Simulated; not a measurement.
## 1T-PbBrI bilayer, like faces together: gap against applied field, fitted and tested on a withheld row

System: 1T-PbBrI bilayer, like faces together, 2 I, 2 Pb and 2 Br in the cell. Cell as run: a = 4.485, b = 4.485, c = 27.988 Å, angles 90.0, 90.0, 120.0°, 6 atoms. From the study “1T-PbBrI bilayer (like faces together) in a perpendicular field”.

Method: plane-wave DFT, PBE-D4, built-in PAW; response to a field along the normal, atoms held. The program's warnings: xc potential rough in thin density. Semilocal functionals give gaps that are too small, and excitons are not included. Spin-orbit coupling is left out, which matters for the bands of elements this heavy.

The smaller of the gaps on the path and on the k-mesh, counted as 0 under 0.03 eV.

Results; the value marked ? is withheld:

```
applied field (V/Å)  gap (eV)
               -0.3    2.3455
               -0.1    2.6359
                  0    2.6706
                0.1         ?
                0.5    1.9241
```

**Question.** What gap should the row at applied field = 0.1 V/Å hold? Fit a suitable law to the other rows.

**Law.** A field shifts band edges to first order where they sit on different layers and to second order through mixing, so the gap is fitted as a parabola in the field. In symbols, E_g = c0 + c1 F + c2 F², with gap in eV.

**Fit.** Least squares on 4 rows gives c0 = 2.67494, c1 = 0.120174 and c2 = -3.24479.

```
applied field (V/Å)  computed      fit  computed − fit
               -0.3    2.3455  2.34686        -0.00136
               -0.1    2.6359  2.63047         0.00543
                  0    2.6706  2.67494        -0.00434
                0.5    1.9241  1.92383         0.00027
```

The linear term is 0.12 eV per V/Å and the quadratic one -3.24 eV per (V/Å)².

**Prediction.** At applied field = 0.1 V/Å the law predicts 2.65451 eV. The computed value is 2.5479 eV, 0.10661 below the prediction (4.0 % of it). The row lies between fitted rows, so this is an interpolation.

So the prediction fails: the law follows the fitted rows but not this one.

Measured cost of this study's runs, whether or not they are used above (PBE-D4, PbIBr, 6 atoms, k-mesh 12×12×1, cutoff 420 eV), all on 4 threads of Intel Xeon Platinum 8559C (Emerald Rapids), shared host:

| run | runs | wall time |
| --- | --- | --- |
| SCF, bands and DOS | 2 | 28 to 30 s each |
| SCF and bands | 3 | 21 to 22 s each |

[Logs are printed without paths, hosts, clocks, repeated set-up lines and the standing remarks that a program may print on its own settings, such as how far it seeks lower states.]

[Hosts, paths, dates, database ids (printed as entryN), source tags and the programs' standing remarks are cut or masked in the printed files.]

[Maps of the electrostatic potential energy from the program leave out the sawtooth potential of an applied field or a dipole correction, so their vacuum need not be flat; planar profiles and work functions include it.]
